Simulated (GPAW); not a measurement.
# Calculated records

```
puckered GeSe monolayer: work function by functional and basis
1.0
     4.25356    0.00000    0.00000
     0.00000    3.97833    0.00000
     0.00000    0.00000   16.61100
Ge Se
2 2
Direct
  0.04215 0.00000 0.42726
  0.54215 0.50000 0.57274
  0.45783 0.50000 0.42141
  0.95783 0.00000 0.57860
# method: GPAW, PAW setups; slab in vacuum (and 2 further levels or steps)
# program: GPAW 26.7.0
# settings of one run: mode pw, cutoff 400 eV, PBE, k mesh (7, 7), fermi-dirac smearing, smearing width 0.05 eV, nbands 200, dipole on, probe 4.8 Å, vac 7 Å
# cost: 9 runs, 23 min in all on 1 thread of Arm Neoverse V1, shared host (the runs of this entry)
# notes: Work functions of a gapped slab move with the place of the Fermi level in the gap; over the runs without a planted fault the highest filled level on the mesh lies 4.48 (RPBE) to 4.90 eV (vdW-DF2) under the upper vacuum level. The layer’s cell and atoms come from the relaxation; spin-orbit coupling and temperature are left out.
# work function, both faces (Fermi level placed in the gap by the smearing): 3.99 eV
# ionisation energy from the upper face (highest filled level on the mesh): 4.60 eV
# electron affinity from the upper face (lowest empty Kohn-Sham level on the mesh): 3.35 eV
# dipole along the normal: 0.0011 e Å, near the numerical noise
```

[Logs are printed without paths, hosts, clocks, repeated set-up lines and the standing remarks that a program may print on its own settings, such as how far it seeks lower states.]

[Hosts, paths, dates, database ids (printed as entryN), source tags and the programs' standing remarks are cut or masked in the printed files.]
